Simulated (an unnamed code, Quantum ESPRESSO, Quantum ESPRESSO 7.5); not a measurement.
# Ballistic transmission: Ga chain with one bond drawn out by 1.5 Å

How well does the junction conduct in the ballistic limit? It is: Ga chain with one bond drawn out by 1.5 Å.

Method: plane-wave DFT, PBE, GBRV ultrasoft pseudopotentials (cross-check by the unnamed code with PAW datasets), in Quantum ESPRESSO 7.5.

### 1. Starting point

The cell holds 10 atoms: 10 Ga. Cell: a = 7.500 Å, b = 7.500 Å, c = 27.000 Å, α = 90.0°, β = 90.0°, γ = 90.0°. Regions: left lead, 5 atoms (5 Ga); right lead, 5 atoms (5 Ga). Vacuum lies along a and b. The structure is stacked along c, and the current runs across the ab planes.

### 2. Ground state

One periodic cell holds a stretch of lead, the junction and more lead; the atoms stay as built.

File scf.in:

```
&control
  prefix = 'scf'
  outdir = './out'
  pseudo_dir = './pseudo'
  calculation = 'scf'
  tprnfor = .true.
/
&system
  ibrav = 0
  nat = 10
  ntyp = 1
  ecutwfc = 34
  ecutrho = 170
  occupations = 'smearing'
  smearing = 'mv'
  degauss = 0.01
/
&electrons
  conv_thr = 1e-07
  mixing_beta = 0.25
  electron_maxstep = 120
  mixing_mode = 'local-TF'
/
ATOMIC_SPECIES
  Ga  69.7230  ga_pbe_v1.4.uspp.F.UPF
CELL_PARAMETERS angstrom
  7.50000000000000 0.00000000000000 0.00000000000000
  0.00000000000000 7.50000000000000 0.00000000000000
  0.00000000000000 0.00000000000000 27.00000000000000
ATOMIC_POSITIONS crystal
  Ga  0.500000000000 0.500000000000 0.000000000000
  Ga  0.500000000000 0.500000000000 0.094444444444
  Ga  0.500000000000 0.500000000000 0.188888888889
  Ga  0.500000000000 0.500000000000 0.283333333333
  Ga  0.500000000000 0.500000000000 0.377777777778
  Ga  0.500000000000 0.500000000000 0.527777777778
  Ga  0.500000000000 0.500000000000 0.622222222222
  Ga  0.500000000000 0.500000000000 0.716666666667
  Ga  0.500000000000 0.500000000000 0.811111111111
  Ga  0.500000000000 0.500000000000 0.905555555556
K_POINTS automatic
  1 1 3 0 0 0
```

On the command line:

```bash
$ OMP_NUM_THREADS=1 mpirun -n 4 pw.x -nk 1 -in scf.in > scf.out
```

What it wrote:

```text
Program PWSCF v.7.5 starts
[citation notice left out]

     Parallel version (MPI & OpenMP), running on       4 processor cores
     Number of MPI processes:                 4
     Threads/MPI process:                     1

     MPI processes distributed on     1 nodes
[...]
Current dimensions of program PWSCF are:
     Max number of different atomic species (ntypx) = 10
     Max number of k-points (npk) =  40000
     Max angular momentum in pseudopotentials (lmaxx) =  4
     Message from routine setup:
     using ibrav=0 with symmetry is DISCOURAGED, use correct ibrav instead

     R & G space division:  proc/nbgrp/npool/nimage =       4
     Subspace diagonalization in iterative solution of the eigenvalue problem:
     a serial algorithm will be used

     Parallelization info
     --------------------
     sticks:   dense  smooth     PW     G-vecs:    dense   smooth      PW
     Min         677     544    138                95873    68622    8774
     Max         678     545    139                95894    68635    8783
     Sum        2709    2177    553               383519   274509   35111

     Using Slab Decomposition

     bravais-lattice index     =            0
     lattice parameter (alat)  =      14.1729  a.u.
     unit-cell volume          =   10249.0330 (a.u.)^3
     number of atoms/cell      =           10
     number of atomic types    =            1
     number of electrons       =       190.00
     number of Kohn-Sham states=          114
     kinetic-energy cutoff     =      34.0000  Ry
     charge density cutoff     =     170.0000  Ry
     scf convergence threshold =      1.0E-07
     mixing beta               =       0.2500
     number of iterations used =            8  local-TF  mixing
     Exchange-correlation=  SLA  PW   PBX  PBC
                           (   1   4   3   4   0   0   0)

     celldm(1)=  14.172946  celldm(2)=   0.000000  celldm(3)=   0.000000
     celldm(4)=   0.000000  celldm(5)=   0.000000  celldm(6)=   0.000000

     crystal axes: (cart. coord. in units of alat)
               a(1) = (   1.000000   0.000000   0.000000 )
               a(2) = (   0.000000   1.000000   0.000000 )
               a(3) = (   0.000000   0.000000   3.600000 )

     reciprocal axes: (cart. coord. in units 2 pi/alat)
               b(1) = (  1.000000  0.000000  0.000000 )
               b(2) = (  0.000000  1.000000  0.000000 )
               b(3) = (  0.000000  0.000000  0.277778 )

     PseudoPot. # 1 for Ga read from file:
     ./pseudo/ga_pbe_v1.4.uspp.F.UPF
     Pseudo is Ultrasoft + core correction, Zval = 19.0
     Generated by new atomic code, or converted to UPF format
     Using radial grid of  871 points,  6 beta functions with:
                l(1) =   0
                l(2) =   0
                l(3) =   1
                l(4) =   1
                l(5) =   2
                l(6) =   2
     Q(r) pseudized with  8 coefficients,  rinner =    1.250   1.250   1.250
                                                       1.250   1.250

     atomic species   valence    mass     pseudopotential
     Ga               19.00    69.72300     Ga( 1.00)

      8 Sym. Ops. (no inversion) found

   Cartesian axes

     site n.     atom                  positions (alat units)
         1        Ga     tau(   1) = (   0.5000000   0.5000000   0.0000000  )
         2        Ga     tau(   2) = (   0.5000000   0.5000000   0.3400000  )
         3        Ga     tau(   3) = (   0.5000000   0.5000000   0.6800000  )
         4        Ga     tau(   4) = (   0.5000000   0.5000000   1.0200000  )
         5        Ga     tau(   5) = (   0.5000000   0.5000000   1.3600000  )
         6        Ga     tau(   6) = (   0.5000000   0.5000000   1.9000000  )
         7        Ga     tau(   7) = (   0.5000000   0.5000000   2.2400000  )
         8        Ga     tau(   8) = (   0.5000000   0.5000000   2.5800000  )
         9        Ga     tau(   9) = (   0.5000000   0.5000000   2.9200000  )
        10        Ga     tau(  10) = (   0.5000000   0.5000000   3.2600000  )

     number of k points=     2  Marzari-Vanderbilt smearing, width (Ry)=  0.0100
                       cart. coord. in units 2pi/alat
        k(    1) = (   0.0000000   0.0000000   0.0000000), wk =   0.6666667
        k(    2) = (   0.0000000   0.0000000   0.0925926), wk =   1.3333333

     Dense  grid:   383519 G-vectors     FFT dimensions: (  60,  60, 216)

     Smooth grid:   274509 G-vectors     FFT dimensions: (  54,  54, 192)

     Estimated max dynamical RAM per process >     436.22 MB

     Estimated total dynamical RAM >       1.70 GB

     Initial potential from superposition of free atoms

     starting charge     180.0000, renormalised to     190.0000

     negative rho (up, down):  5.956E-03 0.000E+00
     Starting wfcs are  120 randomized atomic wfcs

     total cpu time spent up to now is        2.0 secs

     per-process dynamical memory:   131.1 Mb

     Self-consistent Calculation

     iteration #  1     ecut=    34.00 Ry     beta= 0.25
     Davidson diagonalization with overlap
     ethr =  1.00E-02,  avg # of iterations = 10.0

     negative rho (up, down):  3.869E-01 0.000E+00

     total cpu time spent up to now is       10.2 secs

     total energy              =   -4140.46288600 Ry
     estimated scf accuracy    <     226.17736082 Ry

     iteration #  2     ecut=    34.00 Ry     beta= 0.25
[...]
negative rho (up, down):  5.795E-01 0.000E+00

[...]
total energy              =   -4153.19576310 Ry
     estimated scf accuracy    <      17.78124095 Ry

     iteration #  3     ecut=    34.00 Ry     beta= 0.25
[...]
negative rho (up, down):  8.469E-01 0.000E+00

[...]
total energy              =   -4152.10785011 Ry
     estimated scf accuracy    <       6.35250733 Ry

     iteration #  4     ecut=    34.00 Ry     beta= 0.25
[...]
negative rho (up, down):  9.169E-01 0.000E+00

[...]
total energy              =   -4152.37789413 Ry
     estimated scf accuracy    <       1.20134848 Ry

     iteration #  5     ecut=    34.00 Ry     beta= 0.25
[...]
negative rho (up, down):  8.361E-01 0.000E+00

[...]
total energy              =   -4152.50898706 Ry
     estimated scf accuracy    <       0.47812124 Ry

     iteration #  6     ecut=    34.00 Ry     beta= 0.25
[...]
negative rho (up, down):  6.083E-01 0.000E+00

[...]
total energy              =   -4152.36892373 Ry
     estimated scf accuracy    <       0.25873784 Ry

     iteration #  7     ecut=    34.00 Ry     beta= 0.25
[...]
negative rho (up, down):  4.870E-01 0.000E+00

[...]
total energy              =   -4152.39002336 Ry
     estimated scf accuracy    <       0.04969546 Ry

     iteration #  8     ecut=    34.00 Ry     beta= 0.25
[...]
negative rho (up, down):  2.557E-01 0.000E+00

[...]
total energy              =   -4152.36759574 Ry
     estimated scf accuracy    <       0.03228255 Ry

     iteration #  9     ecut=    34.00 Ry     beta= 0.25
[...]
negative rho (up, down):  1.277E-01 0.000E+00

[...]
total energy              =   -4152.36885726 Ry
     estimated scf accuracy    <       0.00980467 Ry

     iteration # 10     ecut=    34.00 Ry     beta= 0.25
[...]
negative rho (up, down):  2.581E-02 0.000E+00

[...]
total energy              =   -4152.36290369 Ry
     estimated scf accuracy    <       0.00624992 Ry

     iteration # 11     ecut=    34.00 Ry     beta= 0.25
[...]
negative rho (up, down):  1.701E-02 0.000E+00

[...]
total energy              =   -4152.36403715 Ry
     estimated scf accuracy    <       0.00046097 Ry

     iteration # 12     ecut=    34.00 Ry     beta= 0.25
[...]
negative rho (up, down):  3.425E-03 0.000E+00

[...]
total energy              =   -4152.36379821 Ry
     estimated scf accuracy    <       0.00018174 Ry

     iteration # 13     ecut=    34.00 Ry     beta= 0.25
[...]
negative rho (up, down):  9.331E-05 0.000E+00

[...]
total energy              =   -4152.36374093 Ry
     estimated scf accuracy    <       0.00022265 Ry

     iteration # 14     ecut=    34.00 Ry     beta= 0.25
[...]
negative rho (up, down):  7.777E-05 0.000E+00

[...]
total energy              =   -4152.36374519 Ry
     estimated scf accuracy    <       0.00002540 Ry

     iteration # 15     ecut=    34.00 Ry     beta= 0.25
[...]
negative rho (up, down):  1.148E-04 0.000E+00

[...]
total energy              =   -4152.36375727 Ry
     estimated scf accuracy    <       0.00000554 Ry

     iteration # 16     ecut=    34.00 Ry     beta= 0.25
[...]
negative rho (up, down):  1.262E-04 0.000E+00

[...]
total energy              =   -4152.36375907 Ry
     estimated scf accuracy    <       0.00000249 Ry

     iteration # 17     ecut=    34.00 Ry     beta= 0.25
[...]
negative rho (up, down):  1.596E-04 0.000E+00

[...]
total energy              =   -4152.36375965 Ry
     estimated scf accuracy    <       0.00000057 Ry

     iteration # 18     ecut=    34.00 Ry     beta= 0.25
[...]
negative rho (up, down):  1.684E-04 0.000E+00

[...]
total energy              =   -4152.36375966 Ry
     estimated scf accuracy    <       0.00000019 Ry

     iteration # 19     ecut=    34.00 Ry     beta= 0.25
[...]
negative rho (up, down):  1.536E-04 0.000E+00

[...]
End of self-consistent calculation

          k = 0.0000 0.0000 0.0000 ( 34215 PWs)   bands (ev):

   -96.9672 -96.9672 -96.9671 -96.9671 -96.8937 -96.8936 -96.5891 -96.5891
   -96.5884 -96.5884 -96.5486 -96.5486 -96.5486 -96.5486 -96.5257 -96.5168
   -96.4868 -96.4868 -96.4868 -96.4868 -96.4813 -96.4812 -96.4673 -96.4673
   -96.4673 -96.4673 -96.4403 -96.4403 -96.4051 -96.4051 -17.3209 -17.3145
   -17.2997 -17.2997 -17.2995 -17.2995 -17.2588 -17.2588 -17.2567 -17.2567
   -17.1895 -17.0791 -16.9857 -16.9857 -16.9780 -16.9212 -16.9211 -16.9189
   -16.9189 -16.9025 -16.9024 -16.8803 -16.8679 -16.8678 -16.8668 -16.8667
   -16.8663 -16.8663 -16.8290 -16.8290 -16.8080 -16.8080 -16.8079 -16.8079
   -16.7895 -16.7895 -16.7804 -16.7803 -16.7802 -16.7802 -16.7792 -16.7535
   -16.7535 -16.6808 -16.6717 -16.6717 -16.6681 -16.6681 -16.5720 -16.5510
    -9.0542  -8.9122  -8.7607  -8.3944  -7.9775  -7.3343  -6.7394  -5.8110
    -5.0841  -3.8463  -3.0009  -1.9833  -1.9833  -1.8282  -1.8282  -1.6983
    -1.6983  -1.4029  -1.2617  -1.2617  -0.9044  -0.9044  -0.6729  -0.2104
    -0.2104   0.2318   0.2318   0.7967   1.0197   1.0290   1.1365   1.1365
     1.3822   1.6117

          k = 0.0000 0.0000 0.0926 ( 34347 PWs)   bands (ev):

   -96.9672 -96.9672 -96.9672 -96.9672 -96.8937 -96.8936 -96.5891 -96.5891
   -96.5884 -96.5884 -96.5486 -96.5486 -96.5486 -96.5486 -96.5257 -96.5169
   -96.4868 -96.4868 -96.4868 -96.4868 -96.4813 -96.4812 -96.4674 -96.4674
   -96.4673 -96.4673 -96.4403 -96.4403 -96.4051 -96.4051 -17.3207 -17.3147
   -17.2997 -17.2997 -17.2995 -17.2995 -17.2588 -17.2588 -17.2567 -17.2567
   -17.1894 -17.0794 -16.9857 -16.9857 -16.9776 -16.9212 -16.9211 -16.9189
   -16.9189 -16.9025 -16.9024 -16.8806 -16.8679 -16.8678 -16.8668 -16.8667
   -16.8663 -16.8663 -16.8291 -16.8291 -16.8080 -16.8080 -16.8079 -16.8079
   -16.7895 -16.7895 -16.7804 -16.7803 -16.7802 -16.7802 -16.7790 -16.7535
   -16.7535 -16.6809 -16.6717 -16.6717 -16.6681 -16.6681 -16.5719 -16.5511
    -9.0507  -8.9273  -8.7362  -8.4245  -7.9371  -7.3924  -6.6587  -5.9258
    -4.9309  -4.0507  -2.7326  -1.9732  -1.9732  -1.8670  -1.8670  -1.7777
    -1.6415  -1.6415  -1.3310  -1.3310  -0.8135  -0.8135  -0.3342  -0.3342
    -0.2299   0.3804   0.3804   0.6855   0.9096   0.9721   0.9721   0.9890
     1.1808   1.4163

     the Fermi energy is    -1.7876 ev

!    total energy              =   -4152.36375965 Ry
     estimated scf accuracy    <       0.00000002 Ry
     smearing contrib. (-TS)   =      -0.00050451 Ry
     internal energy E=F+TS    =   -4152.36325514 Ry

     The total energy is F=E-TS. E is the sum of the following terms:
     one-electron contribution =   -6272.84199977 Ry
     hartree contribution      =    3121.92280125 Ry
     xc contribution           =    -483.31834430 Ry
     ewald contribution        =    -518.12571232 Ry

     convergence has been achieved in  19 iterations

     negative rho (up, down):  1.536E-04 0.000E+00

     Forces acting on atoms (cartesian axes, Ry/au):

     atom    1 type  1   force =     0.00000000    0.00000000    0.00120294
     atom    2 type  1   force =     0.00000000    0.00000000    0.00319070
     atom    3 type  1   force =     0.00000000    0.00000000    0.00182994
     atom    4 type  1   force =     0.00000000    0.00000000   -0.02519349
     atom    5 type  1   force =     0.00000000    0.00000000    0.01237534
     atom    6 type  1   force =     0.00000000    0.00000000   -0.01236866
     atom    7 type  1   force =     0.00000000    0.00000000    0.02531406
     atom    8 type  1   force =     0.00000000    0.00000000   -0.00177173
     atom    9 type  1   force =     0.00000000    0.00000000   -0.00321852
     atom   10 type  1   force =     0.00000000    0.00000000   -0.00136060

     Total force =     0.040149     Total SCF correction =     0.000573

[...]
=------------------------------------------------------------------------------=
   JOB DONE.
=------------------------------------------------------------------------------=
```

Run time: 1.9 min. Hardware: 4 MPI ranks of Arm Neoverse V2, shared host; peak memory 1.8 GiB; 7.5 min of CPU time.

Numbers from this step:

* free energy: -56495.7870 eV
* Fermi energy: -1.788 eV

The program's own clock; routines nest. Time by routine:

```csv
routine,wall time (s),calls
PWSCF,111.4,1
electrons,108.2,1
c_bands,78.51,19
cegterg,77.47,38
h_psi,44.12,218
fftw,37.15,25688
vloc_psi,32.9,218
sum_band,15.1,19
calbec,8.04,264
mix_rho,7.75,19
newd,5.89,20
h_psi:calbec,5.44,218
add_vuspsi,5.39,218
s_psi,5.37,218
```

The run needed 19 iterations to bring the estimated error under 1e-07 Ry; the largest force on any atom, held or free, is 0.65 eV/Å.

[end of part 1 of 4]

[Logs are printed without paths, hosts, clocks, repeated set-up lines and the standing remarks that a program may print on its own settings, such as how far it seeks lower states.]

[Hosts, paths, dates, database ids (printed as entryN), source tags and the programs' standing remarks are cut or masked in the printed files.]

[Maps of the electrostatic potential energy from the unnamed code leave out the sawtooth potential of an applied field or a dipole correction, so their vacuum need not be flat; planar profiles and work functions include it.]
